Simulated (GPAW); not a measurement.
Computed results, one entry a study.

```
Ballistic transport through a C chain with an Al atom on top of one atom, cheap 
1.0
     9.00000    0.00000    0.00000
     0.00000    9.00000    0.00000
     0.00000    0.00000   16.64000
C Al
13 1
Direct
  0.50000 0.50000 0.03846
  0.50000 0.50000 0.11538
  0.50000 0.50000 0.19231
  0.50000 0.50000 0.26923
  0.50000 0.50000 0.34615
  0.50000 0.50000 0.42308
  0.50000 0.50000 0.50000
  0.50000 0.50000 0.57692
  0.50000 0.50000 0.65385
  0.50000 0.50000 0.73077
  0.50000 0.50000 0.80769
  0.50000 0.50000 0.88462
  0.50000 0.50000 0.96154
  0.68393 0.50000 0.50000
# method: GPAW LCAO, PAW setups; Landauer transmission from Green's functions with principal layers (ASE), zero bias (and 1 further level or step)
# program: GPAW 26.7.0
# settings of one run: DZP basis, PBE, grid spacing 0.2 Å, smearing width 0.1 eV, energies (-2, 2, 0.05) eV, broadening 0.0001 eV, 1×1×5 SCF mesh, 22 k-points along the leads, period 5.12 Å, temperature 300 K, bias (0.1, 0.2, 0.5, 1, 1.5, 2) V
# cost: 6 runs, 1.7 min in all on 1 thread of Arm Neoverse V2, shared host (the runs of this entry)
# notes: The geometry was built from estimated bond lengths and not relaxed, so the numbers describe this model structure. The run had no spin polarisation, so a magnetic state, which chains and small molecules with open shells often have, wasn’t tested. The currents use the zero-bias T(E) throughout, which holds only while the bias is small against the distance to the nearest feature.
# conductance: 1.99 G₀
# transmission at the Fermi level, mean of the spins: 1.99
# thermopower: about 0 (under 1.5 μV/K)
```

[Logs are printed without paths, hosts, clocks, repeated set-up lines and the standing remarks that a program may print on its own settings, such as how far it seeks lower states.]

[Hosts, paths, dates, database ids (printed as entryN), source tags and the programs' standing remarks are cut or masked in the printed files.]
